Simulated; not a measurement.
## AlH3 (model cell, started as ReO3 type): following an unstable mode

Aim: this structure of AlH3 (model cell, started as ReO3 type) is to be tested for unstable modes, and one is followed downhill.

Main program and level: unnamed code; DFT PBEsol, scalar-relativistic, plane waves, PAW.

The structure was built from a prototype and need not be the compound's stable phase.

**1. The starting structure**

Symmetry: Pm-3m, No. 221, cubic system. The conventional cell has a = 3.412 Å, b = 3.412 Å, c = 3.412 Å, α = 90.00°, β = 90.00°, γ = 90.00°. Nearest to Al lie 6 H at 1.71 Å. Nearest to H lie 2 Al at 1.71 Å. Farther neighbours are not listed.

**2. Phonons on a q mesh**

The cell comes from relaxations at this level that are not shown. Stability and thermal properties need the whole zone. Linear response on a 4×4×4 q mesh gives force constants as far as a supercell of that size would, and the tensors from the zone-centre run are typed in so that the long-range dipole term is interpolated apart.

File input.yaml:

```yaml
crystal:
  lattice:
    - [3.4120061138, 0.0, 0.0]
    - [0.0, 3.4120061138, 0.0]
    - [0.0, 0.0, 3.4120061138]
  atoms:
    - { symbol: Al, position: [0.0, 0.0, 0.0] }
    - { symbol: H, position: [0.5, 0.0, 0.0] }
    - { symbol: H, position: [0.0, 0.5, 0.0] }
    - { symbol: H, position: [0.0, 0.0, 0.5] }
kpoints:
  mp_grid: { grid: [12, 12, 12] }
hamiltonian:
  xc: pbesol
scf:
  occupations: { method: fixed }
output:
  eigenvalues: true
phonons:
  method: dfpt
  qmesh: [4, 4, 4]
  temperatures: { t_max: 1000, t_step: 50 }
  qpath:
    path:
      - [[0.0, 0.0, 0.0], [0.0, 0.5, 0.0], [0.5, 0.5, 0.0], [0.0, 0.0, 0.0], [0.5, 0.5, 0.5], [0.0, 0.5, 0.0]]
      - [[0.5, 0.5, 0.5], [0.5, 0.5, 0.0]]
    npoints: 10
  non_analytic_term:
    high_frequency_dielectric_tensor: [[4.0558, 0.0, 0.0], [0.0, 4.0558, 0.0], [0.0, 0.0, 4.0558]]
    born_effective_charges:
      - { species: Al, tensor: [[2.795, 0.0, 0.0], [0.0, 2.795, 0.0], [0.0, 0.0, 2.795]] }
      - { species: H, tensor: [[-1.6177, 0.0, 0.0], [0.0, -0.5887, 0.0], [0.0, 0.0, -0.5887]] }
      - { species: H, tensor: [[-0.5887, 0.0, 0.0], [0.0, -1.6177, 0.0], [0.0, 0.0, -0.5887]] }
      - { species: H, tensor: [[-0.5887, 0.0, 0.0], [0.0, -0.5887, 0.0], [0.0, 0.0, -1.6177]] }
    source: "zone-centre run at this cell"
```

The run is started by

```bash
$ dft run input.yaml --threads 4 --pin off --max-ram 7168MiB --backend cpu --events-out ev --progress --plain --runs-dir out
```

Numbers of over 12 decimals in the logs are rounded to 6 here.

The log of the run:

```text
Engine: dft, aarch64-unknown-linux-gnu
Pseudopotentials: kind: paw
Pseudopotential: Al, paw, valence charge 3, recommended cutoff 420 eV (normal), Al.paw
Pseudopotential: H, paw, valence charge 1, recommended cutoff 420 eV (normal), H.paw
Functional definition: PBEsol
  exchange = pbesol_x
  correlation = pbesol_c
Crystal: 4 atoms, lattice volume = 39.722 Å³
Basis set: ecut = 420 eV, 751 PW (Γ), exchange–correlation on 48×48×48 points (8 copies of the dense FFT grid, shifted against one another)
Bands: 7, of which v1, the nominal top of the filled ones, is band 3 counted from 1 (2 counted from 0)
Symmetry: 48 space group operations
k-points: 84 of 1728
Non-local potential: Al, projectors of the file, l = 0: 2, l = 1: 2, l = 2: 1
Non-local potential: H, projectors of the file, l = 0: 2, l = 1: 1
PAW form: soft (Blöchl's): semilocal exchange-correlation on the pseudo side does not see the compensation charge
PAW frozen core: Al, regenerated for the run's functional, and the local potential with it (the file was generated under x = pbe(κ = 0.804, μ = 0.219515), c = pbe(β = 0.066725))
PAW one-centre angular grid: Al, 110 points (default); XC on 64 Gauss nodes
PAW one-centre angular grid: H, 110 points (default); XC on 64 Gauss nodes
Initial density: superposition of atomic densities (neutral atoms: chi_scale 0, normalization atom), corrected by the library's trained network
Initial wavefunctions: pseudopotential atomic-orbital guess
Functional: x = pbesol(κ = 0.804, μ = 0.123457), c = pbesol(β = 0.046)
SCF iter   1: F=—  HF=-571.346057 eV  |F-HF|=—  |Δ(HF+E_count)|=         —  Δρ=7.59e-3  dr2=1.51e-2  ethr=1.77e-3  ⟨swp⟩=4.3  Hψ=4336  notcnv=0  defer=137
preconditioner: auto → none  [insulator: Δε(μ)=0.405 eV  Ē_g=10.793 eV  n_scr=6 (ndim 8)  ℏωp=14.4 eV  f_vac=0.013  ε∞_Penn≈2.8]
SCF iter   2: F=—  HF=-571.342029 eV  |F-HF|=—  |Δ(HF+E_count)|=   4.03e-3  Δρ=2.56e-3  dr2=1.72e-3  ethr=2.52e-4  ⟨swp⟩=1.9  Hψ=1390  notcnv=0  defer=131
SCF iter   3: F=—  HF=-571.341690 eV  |F-HF|=—  |Δ(HF+E_count)|=   3.39e-4  Δρ=1.50e-4  dr2=5.60e-6  ethr=2.86e-5  ⟨swp⟩=3.0  Hψ=1013  notcnv=0  defer=163
SCF iter   4: F=—  HF=-571.341704 eV  |F-HF|=—  |Δ(HF+E_count)|=   1.45e-5  Δρ=2.77e-5  dr2=1.78e-7  ethr=9.33e-8  ⟨swp⟩=2.1  Hψ=923  notcnv=0  defer=41
SCF iter   5: F=—  HF=-571.341705 eV  |F-HF|=—  |Δ(HF+E_count)|=   6.63e-7  Δρ=2.12e-6  dr2=1.55e-9  ethr=2.96e-9  ⟨swp⟩=2.1  Hψ=831  notcnv=0
SCF iter   6: F=—  HF=-571.341705 eV  |F-HF|=—  |Δ(HF+E_count)|=   4.80e-9  Δρ=2.89e-7  dr2=3.33e-11  ethr=2.59e-11  ⟨swp⟩=2.1  Hψ=826  notcnv=0
SCF iter   7: F=-571.341705 eV  HF=-571.341705 eV  |F-HF|=0.00e0  |Δ(HF+E_count)|=  1.50e-11  Δρ=1.71e-8  dr2=6.84e-14  ethr=1.00e-12  ⟨swp⟩=6.8  Hψ=3138  notcnv=0
SCF 1 converged in 7 iterations: F = -571.341705 eV  dr2 = 6.84e-14
  greatest PAW one-centre occupation: 0.389 electrons in one spin orbital (limit 2), on the Al atom at site 0 (counted from 0), in its partial waves of l = 0
NSCF: frozen V_eff on 84 k-points
NSCF: frozen V_eff on 343 k-points
DFPT response loops at q = (0, 0, 0) (fractional): preconditioner auto → none (the input reference at scf.mixing.eps_inf says where Resta's filter doesn't serve); β = 0.50; Broyden in place of MSR1
NSCF: frozen V_eff on 1176 k-points
DFPT response loops at q = (0, 0, 0.25) (fractional): preconditioner auto → Resta (q_TF=auto, 1.991 Å⁻¹)  ε∞=11.0 (no band partly filled); β = 1.00, the filter's whole step (`scf.mixing.beta` (0.50) is not read by the response loops at its default; to damp them type it under 1.00, their step now; it binds the ground state too); Broyden in place of MSR1
NSCF: frozen V_eff on 686 k-points
DFPT response loops at q = (0, 0, -0.5) (fractional): mixed as the last ones told, above
NSCF: frozen V_eff on 2016 k-points
DFPT response loops at q = (0, 0.25, 0.25) (fractional): preconditioner auto → none (the input reference at scf.mixing.eps_inf says where Resta's filter doesn't serve); β = 0.50; Broyden in place of MSR1
NSCF: frozen V_eff on 1176 k-points
DFPT response loops at q = (0, 0.25, -0.5) (fractional): preconditioner auto → Resta (q_TF=auto, 1.991 Å⁻¹)  ε∞=11.0 (no band partly filled); β = 1.00, the filter's whole step (`scf.mixing.beta` (0.50) is not read by the response loops at its default; to damp them type it under 1.00, their step now; it binds the ground state too); Broyden in place of MSR1
NSCF: frozen V_eff on 686 k-points
DFPT response loops at q = (0, -0.5, -0.5) (fractional): mixed as the last ones told, above
NSCF: frozen V_eff on 3456 k-points
DFPT response loops at q = (0.25, 0.25, 0.25) (fractional): preconditioner auto → none (the input reference at scf.mixing.eps_inf says where Resta's filter doesn't serve); β = 0.50; Broyden in place of MSR1
NSCF: frozen V_eff on 2016 k-points
DFPT response loops at q = (0.25, 0.25, -0.5) (fractional): preconditioner auto → Resta (q_TF=auto, 1.991 Å⁻¹)  ε∞=11.0 (no band partly filled); β = 1.00, the filter's whole step (`scf.mixing.beta` (0.50) is not read by the response loops at its default; to damp them type it under 1.00, their step now; it binds the ground state too); Broyden in place of MSR1
NSCF: frozen V_eff on 1176 k-points
DFPT response loops at q = (0.25, -0.5, -0.5) (fractional): mixed as the last ones told, above
NSCF: frozen V_eff on 686 k-points
DFPT response loops at q = (-0.5, -0.5, -0.5) (fractional): preconditioner auto → none (the input reference at scf.mixing.eps_inf says where Resta's filter doesn't serve); β = 0.50; Broyden in place of MSR1
SCF converged after 7 iterations
Free energy (F): -571.341705 eV
Harris-Foulkes:  -571.341705 eV  (|F-HF|=0.00e0)
Internal energy: -571.341705 eV  (E = F + TS)
E sigma→0 (E₀):  -571.341705 eV
Fermi energy:    0.728612 eV
--- Per-component energies (eV) ---
  E_band       = -18.598061
  E_kinetic    = 65.496371
  E_local      = -63.036793  (includes V_loc(G=0)·N_el)
  E_nonlocal   = 14.156219
  E_hartree    = 17.013540
  E_xc         = -65.917779
  E_vxc        = -63.728525  (∫ρ·V_xc dr)
  E_paw        = -456.203925  (= ΣΔE_a)
  E_vpaw       = -5.508178  (= ΣTr[D̂ρ^β])
  E_aug_tail   = -0.004236  (compensation charges beyond the density's cutoff)
  E_ewald      = -82.864241
  E_core_change = 0.019139  (= ΣΔE_core)
  E_smearing   = -0.000000  (= −TS)
  E_closure    = 0.000000  (closes the sum)
  Σ components = -571.341705   (vs F -571.341705, Δ=0.00e0)
--- Band table (eV; the first three rows and the last of 84) ---
  k-point 0: bands = ["-8.0823", "0.3638", "0.3638", "6.0327", "6.0327", "6.0327", "10.4661"]
  k-point 1: bands = ["-8.0084", "0.0491", "0.3865", "6.0974", "6.0974", "6.2303", "10.7498"]
  k-point 2: bands = ["-7.7901", "-0.7317", "0.4497", "6.2872", "6.2872", "6.7103", "11.5067"]
  k-point 83: bands = ["-2.3970", "-2.3970", "-2.3970", "1.2268", "6.2766", "6.2766", "6.2766"]
--- Phonons (Γ-DFPT): 3 representative perturbations + reference (Σ response iterations 10) ---
  ASR residual: 8.009e-5 → 0.000e0 eV/Å²; symmetrization residual: 5.766e-8 eV/Å²
  ASR residual per site (eV/Å²): 8.01e-5 4.22e-5 4.22e-5 4.22e-5
  Γ frequencies (cm⁻¹): 0.00 0.00 0.00 492.27 492.27 492.27 571.66 571.66 571.66 1863.63 1863.63 1863.63
--- Phonons (arbitrary-q DFPT): 10 irreducible q on the 4×4×4 mesh ---
  q = [0.0000, 0.0000, 0.0000] (star 1, of the zone-centre solve; hermiticity 9.43e-9, symmetrization 3.49e-15): -0.00 0.00 0.00 492.27 492.27 492.27 571.66 571.66 571.66 1863.63 1863.63 1863.63
  q = [0.0000, 0.0000, 0.2500] (star 6, 7 solved perturbations in 3612 linear systems a pass and spin channel, the states on 588 of 1728 k-point pairs; hermiticity 1.14e-8, symmetrization 3.39e-15): 103.27 103.27 248.02 516.32 516.32 582.19 582.19 591.26 762.54 1867.31 1867.31 2047.54
  q = [0.0000, 0.0000, -0.5000] (star 3, 7 solved perturbations in 2107 linear systems a pass and spin channel, the states on 343 of 1728 k-point pairs; hermiticity 7.92e-9, symmetrization 1.31e-10): 139.86 139.86 353.77 537.97 537.97 591.44 591.44 605.49 767.74 1870.79 1870.79 2036.37
  q = [0.0000, 0.2500, 0.2500] (star 12, 7 solved perturbations in 6132 linear systems a pass and spin channel, the states on 1008 of 1728 k-point pairs; hermiticity 8.46e-9, symmetrization 1.10e-15): 139.71 219.20 281.78 403.01 547.58 587.32 590.14 660.60 779.96 1758.62 1870.71 2080.71
  q = [0.0000, 0.2500, -0.5000] (star 12, 12 solved perturbations on 588 of 1728 k-point pairs; hermiticity 8.60e-9, symmetrization 1.09e-10): 163.29 242.41 287.73 397.36 571.82 598.10 615.50 683.55 795.59 1704.88 1874.05 2084.69
  q = [0.0000, -0.5000, -0.5000] (star 3, 7 solved perturbations in 2107 linear systems a pass and spin channel, the states on 343 of 1728 k-point pairs; hermiticity 8.38e-9, symmetrization 4.19e-9): -314.24 180.26 378.42 378.42 604.75 604.75 684.65 684.65 824.40 1514.79 1877.52 2100.54
  q = [0.2500, 0.2500, 0.2500] (star 8, 3 solved perturbations in 3600 linear systems a pass and spin channel, the states on 1728 of 1728 k-point pairs; hermiticity 3.22e-9, symmetrization 3.35e-15): 227.04 227.04 321.99 354.82 426.36 426.36 722.86 722.86 788.50 1761.01 1761.01 2110.60
  q = [0.2500, 0.2500, -0.5000] (star 12, 7 solved perturbations in 6132 linear systems a pass and spin channel, the states on 1008 of 1728 k-point pairs; hermiticity 6.47e-9, symmetrization 1.45e-9): 222.06 247.49 253.12 322.85 412.57 476.66 735.99 764.27 801.19 1685.51 1763.32 2119.79
  q = [0.2500, -0.5000, -0.5000] (star 6, 7 solved perturbations in 3612 linear systems a pass and spin channel, the states on 588 of 1728 k-point pairs; hermiticity 8.73e-9, symmetrization 2.67e-9): -314.57 232.99 232.99 324.59 454.60 454.60 780.21 780.21 820.31 1552.21 1744.71 2134.86
  q = [-0.5000, -0.5000, -0.5000] (star 1, 3 solved perturbations in 735 linear systems a pass and spin channel, the states on 343 of 1728 k-point pairs; hermiticity 3.78e-11, symmetrization 2.09e-11): -314.74 -314.74 -314.74 430.94 430.94 430.94 815.23 815.23 815.23 1583.53 1583.53 2152.05
  sum rule: each row above includes the acoustic sum rule's correction from the zone centre's row sums; it moved no ω² by more than (3.38 cm⁻¹)²
  mesh force constants: q→R imaginary residual 3.09e-43; ASR residual 8.009e-5 → 0.000e0 eV/Å²; symmetrization residual 1.599e-14 eV/Å²
  interpolated dispersion: 63 rows × 12 modes
  density of states and harmonic sums: on the 20×20×20 q-mesh, interpolated from the force constants of a 4×4×4 supercell (with the dipole–dipole term of supplied tensors)
  largest difference from the sums on the solved wave vectors: F 4.29e-3 eV, S 1.32e-5 and C_V 9.29e-6 eV/K
  zero-point energy: 0.608012 eV/cell   skipped modes (ω ≤ 0): 122, of them read as no rigid motion or as one in doubt: 119 (3.400e-1 modes/cell left out, lowest -314.74 cm⁻¹)   left out of the sums: 2.84e-2 of the cell's modes: C_V's classical limit lies that fraction below 3 k_B per atom; for a crystal, a wire or a layer, F and S can be off by more, and a phonons.interpolated_qmesh denser along its periods is the remedy for the sampling
```

Wall time 91 s (4 threads of Arm Neoverse V2, shared host); peak memory 1.2 GiB; 5.9 min of CPU time.

This step gave:

| Property | Result |
| --- | --- |
| gap on the k-mesh | 0.4982 eV |
| volume per atom | 9.930 Å³ |
| sum-rule residual before enforcement | 8.01e-5 eV/Å² |
| lowest frequency on the path | -314.7 cm⁻¹ |
| point group | m-3m |
| highest frequency on the path or at a solved wavevector | 2152 cm⁻¹ |
| highest optical mode at the zone centre (no LO-TO term) | 1864 cm⁻¹ |
| lowest optical zone-centre mode | 492.3 cm⁻¹ |
| lowest mode on the q mesh (acoustic modes at Γ apart) | -314.7 cm⁻¹ |

Frequencies (cm⁻¹) solved at each irreducible wavevector; negative means imaginary. Frequencies by wavevector, by row:

| q in reciprocal lattice units | star | mode 1 | mode 2 | mode 3 | mode 4 | mode 10 | mode 11 | mode 12 |
| --- | --- | --- | --- | --- | --- | --- | --- | --- |
| 0 0 0 | 1 | 0 | 0 | 0 | 492.3 | 1864 | 1864 | 1864 |
| 0 0 0.25 | 6 | 103.3 | 103.3 | 248 | 516.3 | 1867 | 1867 | 2048 |
| 0 0 -0.5 | 3 | 139.9 | 139.9 | 353.8 | 538 | 1871 | 1871 | 2036 |
| 0 0.25 0.25 | 12 | 139.7 | 219.2 | 281.8 | 403 | 1759 | 1871 | 2081 |
| 0 0.25 -0.5 | 12 | 163.3 | 242.4 | 287.7 | 397.4 | 1705 | 1874 | 2085 |
| 0 -0.5 -0.5 | 3 | -314.2 | 180.3 | 378.4 | 378.4 | 1515 | 1878 | 2100 |
| 0.25 0.25 0.25 | 8 | 227 | 227 | 322 | 354.8 | 1761 | 1761 | 2111 |
| 0.25 0.25 -0.5 | 12 | 222.1 | 247.5 | 253.1 | 322.9 | 1686 | 1763 | 2120 |
| 0.25 -0.5 -0.5 | 6 | -314.6 | 233 | 233 | 324.6 | 1552 | 1745 | 2135 |
| -0.5 -0.5 -0.5 | 1 | -314.7 | -314.7 | -314.7 | 430.9 | 1584 | 1584 | 2152 |

Interpolated from a 4×4×4 q mesh, with the LO-TO term (at Γ the limit along the path; where Γ stands inside the path, tables give the limit on arrival). The phonon branches at the labelled points (cm⁻¹):

| point | branch 1 | branch 2 | branch 3 | branch 4 | branch 9 | branch 10 | branch 11 | branch 12 |
| --- | --- | --- | --- | --- | --- | --- | --- | --- |
| Γ | 0 | 0 | 0 | 492 | 757 | 1864 | 1864 | 2058 |
| halfway | 103 | 103 | 248 | 516 | 762 | 1867 | 1867 | 2048 |
| X | 140 | 140 | 354 | 538 | 768 | 1871 | 1871 | 2036 |
| halfway | 163 | 242 | 288 | 397 | 796 | 1705 | 1874 | 2085 |
| M | -314 | 180 | 378 | 378 | 824 | 1515 | 1878 | 2100 |
| halfway | 140 | 219 | 282 | 403 | 780 | 1759 | 1871 | 2081 |
| Γ | 0 | 0 | 0 | 492 | 757 | 1864 | 1864 | 2058 |
| halfway | 227 | 227 | 322 | 355 | 788 | 1761 | 1761 | 2111 |
| R | -315 | -315 | -315 | 431 | 815 | 1584 | 1584 | 2152 |
| halfway | 222 | 248 | 253 | 323 | 801 | 1686 | 1763 | 2120 |
| X | 140 | 140 | 354 | 538 | 768 | 1871 | 1871 | 2036 |
| jump to R | -315 | -315 | -315 | 431 | 815 | 1584 | 1584 | 2152 |
| halfway | -315 | 233 | 233 | 325 | 820 | 1552 | 1745 | 2135 |
| M | -314 | 180 | 378 | 378 | 824 | 1515 | 1878 | 2100 |

Symmetry leaves 10 wavevectors to solve. The lowest mode among them, the acoustic zeros apart, lies at q = (-0.5, -0.5, -0.5) and is imaginary, 314.7i cm⁻¹, so the energy falls along it.

**3. The mode frozen in, largest atomic shift 0 Å**

The mode followed lies at q = (-0.5, -0.5, -0.5) with frequency 314.7i cm⁻¹ and is 3-fold degenerate, the softest among the wavevectors solved. At small amplitude the distorted cell has space group no. 74 by a symmetry search on the positions. The undistorted cell that holds it gives the zero of energy on the same k mesh.

System of this step: AlH3 (model cell, started as ReO3 type). Symmetry: Pm-3m, No. 221, cubic system. The conventional cell has a = 3.412 Å, b = 3.412 Å, c = 3.412 Å, α = 90.00°, β = 90.00°, γ = 90.00°. Nearest to Al lie 6 H at 1.71 Å. Nearest to H lie 2 Al at 1.71 Å. Farther neighbours are not listed.

File input.yaml:

```yaml
crystal:
  lattice:
    - [3.4120061138, 3.4120061138, 0.0]
    - [3.4120061138, 0.0, 3.4120061138]
    - [3.4120061138, 0.0, -3.4120061138]
  atoms:
    - { symbol: Al, position: [0.0, 0.0, 0.0] }
    - { symbol: Al, position: [0.0, 0.5, 0.5] }
    - { symbol: H, position: [0.0, 0.25, 0.25] }
    - { symbol: H, position: [0.0, 0.75, 0.75] }
    - { symbol: H, position: [0.5, 0.25, 0.25] }
    - { symbol: H, position: [0.5, 0.75, 0.75] }
    - { symbol: H, position: [0.0, 0.25, 0.75] }
    - { symbol: H, position: [0.0, 0.75, 0.25] }
kpoints:
  mp_grid: { grid: [10, 10, 10] }
hamiltonian:
  xc: pbesol
scf:
  occupations: { method: gaussian, width: 0.02 }
output:
  forces: true
  stress: true
  eigenvalues: true
```

The log of the run:

```text
[...]
Crystal: 8 atoms, lattice volume = 79.444 Å³
Basis set: ecut = 420 eV, 1471 PW (Γ), exchange–correlation on 72×72×72 points (8 copies of the dense FFT grid, shifted against one another)
Bands: 14, of which v1, the nominal top of the filled ones, is band 6 counted from 1 (5 counted from 0)
Symmetry: 96 space group operations
[...]
k-points: 47 of 1000
[...]
k-point 0: bands = [... 2 lower, -2.3970, -2.3970, 0.3638, 0.3638, 1.2268, 6.0327, 6.0327, 6.0327, ... 3 higher]
  k-point 1: bands = [... 2 lower, -2.3671, -2.3671, 0.2055, 0.2055, 1.5669, 5.8277, 6.2583, 6.3188, ... 3 higher]
  k-point 2: bands = [... 2 lower, -2.2730, -2.2730, -0.1852, -0.1852, 2.2758, 5.3559, 6.3446, 6.8240, ... 3 higher]
  k-point 46: bands = [... 2 lower, -3.6035, -3.3650, -1.3236, -0.3064, 5.8112, 7.0821, 7.1330, 7.2152, ... 3 higher]
[key lines of the parts left out:]
SCF converged after 6 iterations
Free energy (F): -1142.683421 eV
Fermi energy:    0.978126 eV
P = ⅓ Tr σ = -0.0010 GPa (-0.010 kbar)
```

The job ended after 0.75 s (4 threads; peak memory 0.35 GiB; 2.5 s of CPU time).

This step gave:

```yaml
pressure: -9.96e-4 GPa
gap_on_the_k_mesh: 0.4981 eV
energy_from_the_undistorted_cell: 0 meV/atom
```

At this level the gap is 0.50 eV on the k-mesh of the self-consistent run, which can miss the band edges.

**4. The mode frozen in, largest atomic shift 0.45 Å**

The atoms are moved along the unstable eigenvector, the largest shift by 0.45 Å, with the cell fixed.

input.yaml, the sections that differ from step 3:

```yaml
crystal:
  lattice:
    - [3.4120061138, 3.4120061138, 0.0]
    - [3.4120061138, 0.0, 3.4120061138]
    - [3.4120061138, 0.0, -3.4120061138]
  atoms:
    - { symbol: Al, position: [0.0, 0.0, 0.0] }
    - { symbol: Al, position: [0.0, 0.5, 0.5] }
    - { symbol: H, position: [0.0, 0.2966291737, 0.2033708263] }
    - { symbol: H, position: [0.0, 0.7033708263, 0.7966291737] }
    - { symbol: H, position: [0.5, 0.2966291737, 0.2033708263] }
    - { symbol: H, position: [0.5, 0.7033708263, 0.7966291737] }
    - { symbol: H, position: [0.0932583474, 0.1567416526, 0.6567416526] }
    - { symbol: H, position: [-0.0932583474, 0.8432583474, 0.3432583474] }
# kpoints, hamiltonian, scf, output: as in step 3
```

The log of the run:

```text
[...]
Crystal: 8 atoms, lattice volume = 79.444 Å³
Basis set: ecut = 420 eV, 1471 PW (Γ), exchange–correlation on 72×72×72 points (8 copies of the dense FFT grid, shifted against one another)
Bands: 14, of which v1, the nominal top of the filled ones, is band 6 counted from 1 (5 counted from 0)
Symmetry: 8 space group operations
[...]
k-points: 171 of 1000
[...]
k-point 0: bands = [... 2 lower, -2.1119, -1.9877, 0.1732, 0.2476, 1.2961, 5.7417, 5.8343, 6.1168, ... 3 higher]
  k-point 1: bands = [... 2 lower, -2.0898, -2.0320, 0.0569, 0.1257, 1.6225, 5.5638, 5.8211, 6.0450, ... 3 higher]
  k-point 2: bands = [... 2 lower, -2.0184, -1.9880, -0.2465, -0.1863, 2.2880, 5.0978, 6.0208, 6.2722, ... 3 higher]
  k-point 170: bands = [... 2 lower, -3.5506, -3.2541, -1.1613, -0.2711, 5.5907, 6.2444, 7.3312, 7.5736, ... 3 higher]
[key lines of the parts left out:]
SCF converged after 6 iterations
Free energy (F): -1142.739705 eV
Fermi energy:    1.095400 eV
P = ⅓ Tr σ = -3.5755 GPa (-35.755 kbar)
```

It took 2.2 s on 4 threads; peak memory 0.46 GiB; 8.2 s of CPU time.

Numbers from this step:

```
pressure                         : -3.575 GPa
gap on the k-mesh                : 0.4014 eV
energy from the undistorted cell : -7.036 meV/atom
```

The energy, extrapolated to zero smearing, is -7.04 meV/atom against the undistorted cell.

The run ends at a pressure of -3.58 GPa, with forces up to 0.069 eV/Å.

[end of part 1 of 3]

[Logs are printed without paths, hosts, clocks, repeated set-up lines and the standing remarks that a program may print on its own settings, such as how far it seeks lower states.]

[Hosts, paths, dates, database ids (printed as entryN), source tags and the programs' standing remarks are cut or masked in the printed files.]
